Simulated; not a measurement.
# Simulated STM of Pd(110) with every second atom of each close-packed row removed

Wanted: filled- and empty-state images of Pd(110) with every second atom of each close-packed row removed.

Program: an electronic-structure code. Level of theory: plane-wave DFT, PBE-D3(BJ), built-in PAW, in the first sound run; inputs show where later runs differ. Results are calculated unless marked as measured.

This is a report of a sequence of runs, with most program output left out.

## Step 1: Set-up

The cell holds 9 atoms: 9 Pd. Its edges and angles: a = 3.890 Å, b = 5.501 Å, c = 22.501 Å, α = 90.0°, β = 90.0°, γ = 90.0°. Vacuum lies along c.

Coordinates:

```cif
data_structure
_symmetry_space_group_name_H-M 'P 1'
_symmetry_Int_Tables_number 1
_cell_length_a 3.8900
_cell_length_b 5.5013
_cell_length_c 22.5013
_cell_angle_alpha 90.000
_cell_angle_beta 90.000
_cell_angle_gamma 90.000
_cell_volume 481.53
loop_
_atom_site_label
_atom_site_type_symbol
_atom_site_fract_x
_atom_site_fract_y
_atom_site_fract_z
_atom_site_occupancy
Pd1 Pd 0.00000 0.00000 0.37776 1
Pd2 Pd 0.00000 0.50000 0.37776 1
Pd3 Pd 0.50000 0.25000 0.43888 1
Pd4 Pd 0.50000 0.75000 0.43888 1
Pd5 Pd 0.00000 0.00000 0.50000 1
Pd6 Pd 0.00000 0.50000 0.50000 1
Pd7 Pd 0.50000 0.25000 0.56112 1
Pd8 Pd 0.50000 0.75000 0.56112 1
Pd9 Pd 0.00000 0.00000 0.62224 1
```

## Step 2: Relaxing the slab

The structure is relaxed first, because levels and dipoles at a surface follow the positions of the outer atoms.

The input, input.yaml:

```yaml
crystal:
  lattice:
    - [3.89, 0.0, 0.0]
    - [0.0, 5.5012907576, 0.0]
    - [0.0, 0.0, 22.5012907576]
  atoms:
    - { symbol: Pd, position: [0.0, 0.0, 0.377756107] }
    - { symbol: Pd, position: [0.0, 0.5, 0.377756107] }
    - { symbol: Pd, position: [0.5, 0.25, 0.4388780535] }
    - { symbol: Pd, position: [0.5, 0.75, 0.4388780535] }
    - { symbol: Pd, position: [0.0, 0.0, 0.5] }
    - { symbol: Pd, position: [0.0, 0.5, 0.5] }
    - { symbol: Pd, position: [0.5, 0.25, 0.5611219465] }
    - { symbol: Pd, position: [0.5, 0.75, 0.5611219465] }
    - { symbol: Pd, position: [0.0, 0.0, 0.622243893] }
kpoints:
  mp_grid: { grid: [7, 5, 1] }
hamiltonian:
  xc: pbe
  dispersion: d3bj
scf:
  occupations: { method: fermi_dirac, width: 0.1 }
  convergence: { dr2_threshold: 1.0e-08 }
efield:
  axis: 3
  dipole_correction: true
  ramp_position: 0.97
  ramp_width: 0.06
relax:
  f_tol: 0.015
  max_steps: 90
  constraints: [{ sites: [0, 1, 2, 3] }]
output:
  write_potential: true
  write_density: true
  volumetric_format: npy
```

Launch:

```bash
dft run input.yaml --threads 4 --pin off --max-ram 6144MiB --backend cpu --events-out ev --progress --plain --runs-dir out
```

Wall time 21 s (4 threads of AMD EPYC 9R45 (Zen 5), shared host); peak memory 1.3 GiB.

Step by step:

```tsv
step	energy less that of the first step (eV)	largest force component (eV/Å)
1	0.0000	0.7701
2	-0.0657	0.4467
3	-0.0799	0.0434
4	-0.0802	0.0067
```

Forces are held to the 4 operations that the run works with; a distortion that breaks them can't arise in this run.

The atoms that moved most (Å):

```tsv
atom	dx	dy	dz	length
Pd9	0.000	0.000	-0.137	0.137
Pd6	0.000	0.000	0.092	0.092
Pd8	0.000	-0.025	0.052	0.058
Pd7	0.000	0.025	0.052	0.058
Pd5	0.000	0.000	-0.041	0.041
```

The relaxed structure:

```cif
data_structure
_symmetry_space_group_name_H-M 'P 1'
_symmetry_Int_Tables_number 1
_cell_length_a 3.8900
_cell_length_b 5.5013
_cell_length_c 22.5013
_cell_angle_alpha 90.000
_cell_angle_beta 90.000
_cell_angle_gamma 90.000
_cell_volume 481.53
loop_
_atom_site_label
_atom_site_type_symbol
_atom_site_fract_x
_atom_site_fract_y
_atom_site_fract_z
_atom_site_occupancy
Pd1 Pd 0.00000 0.00000 0.37776 1
Pd2 Pd 0.00000 0.50000 0.37776 1
Pd3 Pd 0.50000 0.25000 0.43888 1
Pd4 Pd 0.50000 0.75000 0.43888 1
Pd5 Pd 0.00000 0.00000 0.49817 1
Pd6 Pd 0.00000 0.50000 0.50410 1
Pd7 Pd 0.50000 0.25456 0.56344 1
Pd8 Pd 0.50000 0.74544 0.56344 1
Pd9 Pd 0.00000 0.00000 0.61614 1
```

This step gave:

| Item | Value |
| --- | --- |
| energy at zero smearing | -62754.8668 eV |
| work function, upper face | 4.675 eV |
| work function, lower face | 4.814 eV |
| dipole along the normal | 0.01651 e·Å |
| step between the vacuum levels | -0.1396 eV |

The relaxation took 4 steps and lowered the energy by 0.080 eV; the largest force on the free atoms ends at 0.0067 eV/Å.

The work function of the upper face is 4.67 eV.

## Step 3: Band densities for the images

This step: plane-wave DFT, PBE-D3(BJ), built-in PAW; Tersoff-Hamann images.

In the Tersoff-Hamann model the current follows the density of the states between the Fermi level and the bias, at the tip's place. That density is a faint tail, so the mesh is dense, empty bands are added and converged tightly, and narrow windows give the spectrum.

The input, input.yaml:

```yaml
crystal:
  lattice:
    - [3.89, 0.0, 0.0]
    - [0.0, 5.5012907576, 0.0]
    - [0.0, 0.0, 22.5012907576]
  atoms:
    - { symbol: Pd, position: [0.0, 0.0, 0.377756107] }
    - { symbol: Pd, position: [0.0, 0.5, 0.377756107] }
    - { symbol: Pd, position: [0.5, 0.25, 0.4388780535] }
    - { symbol: Pd, position: [0.5, 0.75, 0.4388780535] }
    - { symbol: Pd, position: [0.0, 0.0, 0.4981705567] }
    - { symbol: Pd, position: [0.0, 0.5, 0.5041004864] }
    - { symbol: Pd, position: [0.5, 0.2545636755, 0.5634368104] }
    - { symbol: Pd, position: [0.5, 0.7454363245, 0.5634368104] }
    - { symbol: Pd, position: [0.0, 0.0, 0.6161380999] }
kpoints:
  mp_grid: { grid: [16, 12, 1] }
hamiltonian:
  xc: pbe
  dispersion: d3bj
scf:
  occupations: { method: fermi_dirac, width: 0.05 }
  convergence: { dr2_threshold: 1.0e-09 }
  n_extra_bands: 20
efield:
  axis: 3
  dipole_correction: true
  ramp_position: 0.97
  ramp_width: 0.06
output:
  band_densities:
    - { e_range: [-0.2, 0] }
    - { e_range: [-0.7, 0] }
    - { e_range: [-1.5, 0] }
    - { e_range: [0, 0.2] }
    - { e_range: [0, 0.7] }
    - { e_range: [0, 1.5] }
    - { e_range: [-2.0, -1.8] }
    - { e_range: [-1.8, -1.6] }
    - { e_range: [-1.6, -1.4] }
    - { e_range: [-1.4, -1.2] }
    - { e_range: [-1.2, -1.0] }
    - { e_range: [-1.0, -0.8] }
    - { e_range: [-0.8, -0.6] }
    - { e_range: [-0.6, -0.4] }
    - { e_range: [-0.4, -0.2] }
    - { e_range: [0.2, 0.4] }
    - { e_range: [0.4, 0.6] }
    - { e_range: [0.6, 0.8] }
    - { e_range: [0.8, 1.0] }
    - { e_range: [1.0, 1.2] }
    - { e_range: [1.2, 1.4] }
    - { e_range: [1.4, 1.6] }
    - { e_range: [1.6, 1.8] }
    - { e_range: [1.8, 2.0] }
  band_residual_tolerance: 0.0001
  dos: { projected: true, e_range: [-5, 4] }
  write_potential: true
  write_density: true
  volumetric_format: npy
```

Wall time 45 s (4 threads); peak memory 3.4 GiB.

Numbers from this step:

- energy at zero smearing: -62754.8270 eV
- work function, upper face: 4.691 eV
- work function, lower face: 4.831 eV
- dipole along the normal: 0.01654 e·Å
- decay constant at -0.2 V: 1.317 Å⁻¹
- decay constant at -0.7 V: 1.246 Å⁻¹
- decay constant at -1.5 V: 1.273 Å⁻¹
- decay constant at +0.2 V: 1.275 Å⁻¹
- decay constant at +0.7 V: 1.069 Å⁻¹
- decay constant at +1.5 V: 1.029 Å⁻¹
- step between the vacuum levels: -0.1398 eV

Tip height over the top atom over a1 and a2. Constant current at the density 6.194e-05 e/Å^3, sample bias +0.2 V.

Ten even steps from '0' (1.63 Å) to '9' (2.96 Å):
```
999999888776666667788899999
999998887766555566778889999
888888777665555556677788888
888777766555444455566777788
776666655444333344455666667
555554443332222223334445555
333333322221111112222333333
222211111100000000111111222
000000000000000000000000000
000000000000000000000000000
000000000000000000000000000
222211111100000000111111222
333333322221111112222333333
555554443332222223334445555
776666655444333344455666667
888777766555444455566777788
888888777665555556677788888
999998887766555566778889999
999999888776666667788899999
999999888776666667788899999
```
Columns: a1 from 0 to 0.963; rows upwards: a2 from 0 to 0.95.

Tip height over the top atom over a1 and a2. Constant current at the density 1.401e-06 e/Å^3, sample bias +0.2 V.

Values in Å, 12 rows by 16 columns, each cell a mean:
```
4.29 4.29 4.26 4.23 4.18 4.13 4.09 4.05 4.04 4.06 4.11 4.15 4.20 4.25 4.27 4.29
4.23 4.22 4.20 4.16 4.11 4.07 4.02 3.99 3.98 4.00 4.04 4.09 4.13 4.18 4.20 4.22
4.11 4.10 4.08 4.04 4.00 3.95 3.91 3.88 3.87 3.89 3.93 3.97 4.02 4.06 4.09 4.11
3.92 3.91 3.89 3.86 3.82 3.78 3.73 3.71 3.70 3.71 3.75 3.79 3.84 3.88 3.90 3.92
3.73 3.73 3.71 3.68 3.64 3.60 3.57 3.55 3.54 3.55 3.58 3.62 3.66 3.69 3.72 3.73
3.61 3.60 3.58 3.56 3.52 3.49 3.46 3.45 3.44 3.45 3.48 3.51 3.54 3.57 3.59 3.60
3.67 3.66 3.64 3.62 3.58 3.55 3.52 3.49 3.49 3.50 3.53 3.56 3.60 3.63 3.65 3.67
3.85 3.84 3.82 3.79 3.75 3.71 3.67 3.64 3.64 3.65 3.69 3.72 3.77 3.80 3.83 3.85
4.03 4.02 4.00 3.97 3.93 3.88 3.84 3.81 3.80 3.82 3.85 3.90 3.94 3.98 4.01 4.03
4.19 4.18 4.16 4.12 4.08 4.03 3.98 3.95 3.94 3.96 4.00 4.05 4.10 4.14 4.17 4.19
4.27 4.26 4.24 4.21 4.16 4.11 4.07 4.03 4.02 4.04 4.09 4.13 4.18 4.22 4.25 4.27
4.31 4.30 4.28 4.24 4.20 4.15 4.10 4.07 4.06 4.08 4.12 4.17 4.22 4.26 4.29 4.31
```
Columns: a1 from 0 to 0.963; rows upwards: a2 from 0 to 0.95.

Tip height over the top atom over a1 and a2. Constant current at the density 1.486e-06 e/Å^3, sample bias -0.2 V.

Values in Å, 12 rows by 16 columns, each cell a mean:
```
4.31 4.30 4.27 4.23 4.17 4.10 4.03 3.98 3.96 3.99 4.06 4.13 4.19 4.25 4.28 4.30
4.24 4.23 4.21 4.16 4.10 4.04 3.97 3.92 3.91 3.94 4.00 4.07 4.13 4.18 4.22 4.24
4.13 4.12 4.10 4.05 4.00 3.94 3.88 3.83 3.82 3.85 3.90 3.96 4.02 4.07 4.11 4.13
3.95 3.93 3.91 3.87 3.83 3.78 3.73 3.70 3.69 3.71 3.75 3.80 3.85 3.89 3.92 3.94
3.75 3.74 3.72 3.69 3.66 3.62 3.59 3.57 3.56 3.57 3.60 3.64 3.67 3.71 3.73 3.74
3.61 3.60 3.59 3.57 3.55 3.52 3.50 3.49 3.49 3.49 3.51 3.53 3.55 3.58 3.59 3.60
3.68 3.67 3.66 3.63 3.60 3.57 3.54 3.53 3.52 3.53 3.56 3.58 3.61 3.64 3.66 3.68
3.87 3.86 3.84 3.81 3.76 3.72 3.67 3.65 3.64 3.65 3.69 3.74 3.78 3.82 3.85 3.87
4.06 4.05 4.02 3.98 3.93 3.87 3.82 3.78 3.77 3.79 3.84 3.89 3.95 4.00 4.03 4.05
4.21 4.20 4.17 4.13 4.07 4.01 3.94 3.89 3.88 3.91 3.97 4.03 4.09 4.15 4.18 4.20
4.29 4.28 4.25 4.21 4.15 4.08 4.01 3.96 3.95 3.98 4.04 4.11 4.17 4.23 4.26 4.28
4.33 4.31 4.29 4.24 4.18 4.12 4.04 3.99 3.98 4.01 4.07 4.14 4.21 4.26 4.30 4.32
```
Columns: a1 from 0 to 0.963; rows upwards: a2 from 0 to 0.95.

Tip height over the top atom over a1 and a2. Constant current at the density 3.117e-04 e/Å^3, sample bias -0.7 V.

Ten even steps from '0' (1.80 Å) to '9' (2.88 Å):
```
999999888776666667788899999
999998887766655666778889999
988888777665555556677788888
888777766655444455666777788
777666655544444444555666677
555555444333333333344455555
444433332222222222223333444
222222111111111111111122222
000000000000000000000000000
000000000000000000000000000
000000000000000000000000000
222222111111111111111122222
444433332222222222223333444
555555444333333333344455555
777666655544444444555666677
888777766655444455666777788
988888777665555556677788888
999998887766655666778889999
999999888776666667788899999
999999888776666667788899999
```
Columns: a1 from 0 to 0.963; rows upwards: a2 from 0 to 0.95.

Density over a1 and a2. Constant height 4 Å over the top atom, sample bias -0.7 V.

Values in units of 1e-5 e/Å³, 12 rows by 16 columns, each cell a mean:
```
1.4 1.3 1.3 1.2 1.1 1.0 0.9 0.9 0.9 0.9 1.0 1.0 1.1 1.2 1.3 1.3
1.2 1.1 1.1 1.0 1.0 0.9 0.8 0.8 0.8 0.8 0.8 0.9 1.0 1.1 1.1 1.2
0.9 0.9 0.9 0.8 0.8 0.7 0.7 0.6 0.6 0.7 0.7 0.7 0.8 0.8 0.9 0.9
0.6 0.6 0.6 0.6 0.6 0.5 0.5 0.5 0.5 0.5 0.5 0.5 0.6 0.6 0.6 0.6
0.5 0.5 0.5 0.4 0.4 0.4 0.4 0.4 0.4 0.4 0.4 0.4 0.4 0.5 0.5 0.5
0.4 0.4 0.4 0.4 0.4 0.4 0.4 0.3 0.3 0.3 0.4 0.4 0.4 0.4 0.4 0.4
0.4 0.4 0.4 0.4 0.4 0.4 0.4 0.4 0.4 0.4 0.4 0.4 0.4 0.4 0.4 0.4
0.6 0.6 0.6 0.5 0.5 0.5 0.5 0.5 0.4 0.5 0.5 0.5 0.5 0.5 0.6 0.6
0.8 0.8 0.8 0.7 0.7 0.6 0.6 0.6 0.6 0.6 0.6 0.6 0.7 0.7 0.8 0.8
1.1 1.1 1.0 1.0 0.9 0.8 0.8 0.7 0.7 0.7 0.8 0.8 0.9 1.0 1.0 1.1
1.3 1.3 1.2 1.1 1.0 1.0 0.9 0.9 0.8 0.9 0.9 1.0 1.1 1.2 1.2 1.3
1.4 1.4 1.3 1.2 1.1 1.0 1.0 0.9 0.9 0.9 1.0 1.1 1.2 1.3 1.4 1.4
```
Columns: a1 from 0 to 0.963; rows upwards: a2 from 0 to 0.95.

The local density of states 4 A over the top atom by energy, zero at the Fermi level; values in e/(Å³ eV):

```tsv
energy (eV)	mean over the cell	over Pd (atom 9)
-1.90	1.5e-6	2.5e-6
-1.70	3.0e-6	5.4e-6
-1.50	2.0e-6	3.0e-6
-1.30	2.0e-6	3.9e-6
-1.10	5.2e-6	8.0e-6
-0.90	5.8e-6	1.0e-5
-0.70	1.2e-5	2.0e-5
-0.50	1.3e-5	2.4e-5
-0.30	1.1e-5	2.0e-5
-0.10	7.4e-6	1.9e-5
0.10	7.0e-6	1.7e-5
0.30	3.2e-6	5.2e-6
0.50	3.0e-6	4.9e-6
0.70	9.2e-5	1.5e-4
0.90	3.5e-5	5.9e-5
1.10	6.0e-5	9.6e-5
1.30	6.1e-5	1.0e-4
1.50	5.3e-5	9.6e-5
1.70	2.7e-5	4.8e-5
1.90	5.1e-5	7.7e-5
```

States from 0 to 0.7 eV. Planar mean of the window's density against height over the top atom:

```tsv
height over the top atom (Å)	planar mean of the window's density (e/Å³)
1.50	0.00204
1.75	0.00124
2.00	7.4e-4
2.25	4.4e-4
2.50	2.6e-4
2.75	1.6e-4
3.00	9.2e-5
3.25	5.4e-5
3.50	3.2e-5
3.75	1.9e-5
4.00	1.1e-5
4.25	6.4e-6
4.50	3.8e-6
4.75	2.2e-6
5.00	1.3e-6
5.25	7.6e-7
5.50	4.4e-7
5.75	2.6e-7
6.00	1.5e-7
6.25	9.2e-8
6.50	5.5e-8
6.75	3.3e-8
7.00	2.0e-8
```

Projected DOS per atom over height of the atomic layer and energy from the Fermi level. Layers: Pd2 Pd2 Pd2 Pd2 Pd from below.

Ten even steps from '_' (0.01 states/eV) to '@' (3.52 states/eV), each cell a mean:
```
__________
__________
__________
__________
__________
__________
__________
__________
__________
======----
@@##++####
##++==##@@
##==++++@@
%%--++==%%
**==++++**
****++**++
++++==****
==**==++==
::++====::
::==##--..
..**%%--..
__....____
```
Columns: height of the atomic layer (Å) from 8.5 to 13.9 (not evenly spaced); rows upwards: energy from the Fermi level (eV) from -4.97 to 3.92.

Band density in the cb plane at fractional x = 0.000, with atoms of Pd within 0.2 Å of it.

Values in Å⁻³, 8 rows by 16 columns, each cell a mean:
```
0.00 0.00 0.00 0.00 0.01 0.15 0.09 0.03 0.19 0.04 0.08 0.13 0.02 0.00 0.00 0.00
0.00 0.00 0.00 0.00 0.00 0.01 0.01 0.00 0.02 0.00 0.00 0.01 0.00 0.00 0.00 0.00
0.00 0.00 0.00 0.00 0.00 0.04 0.02 0.00 0.04 0.01 0.00 0.00 0.00 0.00 0.00 0.00
0.00 0.00 0.00 0.00 0.02 0.20 0.12 0.01 0.19 0.06 0.00 0.00 0.00 0.00 0.00 0.00
0.00 0.00 0.00 0.00 0.01 0.16 0.09 0.01 0.16 0.05 0.00 0.00 0.00 0.00 0.00 0.00
0.00 0.00 0.00 0.00 0.00 0.02 0.01 0.00 0.02 0.01 0.00 0.00 0.00 0.00 0.00 0.00
0.00 0.00 0.00 0.00 0.00 0.03 0.02 0.00 0.05 0.01 0.01 0.03 0.01 0.00 0.00 0.00
0.00 0.00 0.00 0.00 0.02 0.20 0.12 0.05 0.28 0.07 0.12 0.19 0.03 0.00 0.00 0.00
```
Columns run along c (16.0 Å, from fractional 0.13 to 0.84 of the cell), rows up along b (5.5 Å). Atoms in or near the plane, at fractional coordinates: Pd at (0.38, 0.00), Pd at (0.38, 0.50), Pd at (0.50, 0.00), Pd at (0.50, 0.50), Pd at (0.62, 0.00).

Band density in the cb plane at fractional x = 0.000, with atoms of Pd within 0.2 Å of it.

Values in units of 1e-1 Å⁻³, 8 rows by 16 columns, each cell a mean:
```
0.0 0.0 0.0 0.0 0.4 5.6 3.7 0.8 5.7 1.2 3.2 6.7 0.6 0.0 0.0 0.0
0.0 0.0 0.0 0.0 0.1 0.5 0.3 0.1 0.5 0.1 0.3 1.0 0.2 0.0 0.0 0.0
0.0 0.0 0.0 0.0 0.2 1.4 0.9 0.1 1.3 0.4 0.1 0.1 0.0 0.0 0.0 0.0
0.0 0.0 0.0 0.0 0.9 9.2 6.4 0.6 6.9 3.0 0.1 0.0 0.0 0.0 0.0 0.0
0.0 0.0 0.0 0.0 0.7 6.5 4.4 0.4 5.2 2.0 0.1 0.0 0.0 0.0 0.0 0.0
0.0 0.0 0.0 0.0 0.2 0.6 0.4 0.1 0.5 0.2 0.1 0.1 0.0 0.0 0.0 0.0
0.0 0.0 0.0 0.0 0.2 1.3 0.8 0.2 1.3 0.3 0.8 2.0 0.3 0.0 0.0 0.0
0.0 0.0 0.0 0.0 0.5 7.7 5.0 1.0 7.4 1.6 4.3 8.4 0.7 0.0 0.0 0.0
```
Columns run along c (16.0 Å, from fractional 0.13 to 0.84 of the cell), rows up along b (5.5 Å). Atoms in or near the plane, at fractional coordinates: Pd at (0.38, 0.00), Pd at (0.38, 0.50), Pd at (0.50, 0.00), Pd at (0.50, 0.50), Pd at (0.62, 0.00).

Band density in the cb plane at fractional x = 0.000, with atoms of Pd within 0.2 Å of it.

Ten steps, logarithmic in the rise over the least value, from '0' (0.0 Å⁻³) to '9' (2.8 Å⁻³), each cell a mean:
```
00000000000135899852258886225899852100000000
00000000000124677641246764214788642000000000
00000000000013444320123432102455421000000000
00000000000012222110011221001222210000000000
00000000000013444320013443110111100000000000
00000000000124677641136775310000000000000000
00000000000136899862158887521000000000000000
00000000000136899962258988521000000000000000
00000000000135788852147886420000000000000000
00000000000123565531024554210000000000000000
00000000000012332210012222101112110000000000
00000000000012332210012221001344321000000000
00000000000123555531135553113677531000000000
00000000000125788752258885225899742100000000
00000000000135899852258986226999852100000000
```
Columns run along c (16.0 Å, from fractional 0.13 to 0.84 of the cell), rows up along b (5.5 Å). Atoms in or near the plane, at fractional coordinates: Pd at (0.38, 0.00), Pd at (0.38, 0.50), Pd at (0.50, 0.00), Pd at (0.50, 0.50), Pd at (0.62, 0.00).

By hand: a state at energy E under a flat barrier decays with κ = 0.512 √(barrier in eV) Å⁻¹. For the window at +0.2 V the mean barrier is 4.69 − (+0.10) = 4.59 eV, so κ = 1.10 Å⁻¹ for states at the zone centre; the fit gives 1.28 Å⁻¹. It is larger, as for states with momentum along the surface, which decay faster.

Over the biases and setpoints the corrugation runs from 0.56 to 1.4 Å.

## Step 4: A changed input

A run with a changed input: it repeats the earlier run that gave the images with kpoints.mp_grid.grid from [16, 12, 1] to [4, 3, 1]; its output block differs too.

input.yaml, the sections that differ from step 3:

```yaml
kpoints:
  mp_grid: { grid: [4, 3, 1] }
output:
  band_densities: [{ e_range: [-0.7, 0] }, { e_range: [0, 0.7] }]
  write_potential: true
  write_density: true
  volumetric_format: npy
# crystal, hamiltonian, scf, efield: as in step 3
```

Elapsed: 4.4 s, on 4 threads; peak memory 1.3 GiB.

```tsv
quantity	this run	earlier run	difference
work function, upper face (eV)	4.681	4.691	-0.011
work function, lower face (eV)	4.809	4.831	-0.022
dipole along the normal (e·Å)	0.01519	0.01654	-0.0013
decay constant at -0.7 V (Å⁻¹)	1.253	1.246	0.0071
corrugation at -0.7 V, setpoint from 2.5 Å (Å)	1.146	1.082	0.064
decay constant at +0.7 V (Å⁻¹)	1.060	1.069	-0.0086
corrugation at +0.7 V, setpoint from 2.5 Å (Å)	1.103	1.185	-0.082
```

What moves beyond 0.01 in its unit (for the dipole 0.5 % and 5e-5 e·Å, for corrugations under 0.1 Å a tenth of their size): dipole along the normal (-0.00135 e·Å), corrugation at +0.7 V, setpoint from 2.5 Å (-0.0816 Å), corrugation at -0.7 V, setpoint from 2.5 Å (+0.0639 Å), work function, lower face (-0.022 eV) and work function, upper face (-0.0107 eV).

The change shows in the results, which are not taken further.

[end of part 1 of 2]

[Logs are printed without paths, hosts, clocks, repeated set-up lines and the standing remarks that a program may print on its own settings, such as how far it seeks lower states.]

[Hosts, paths, dates, database ids (printed as entryN), source tags and the programs' standing remarks are cut or masked in the printed files.]
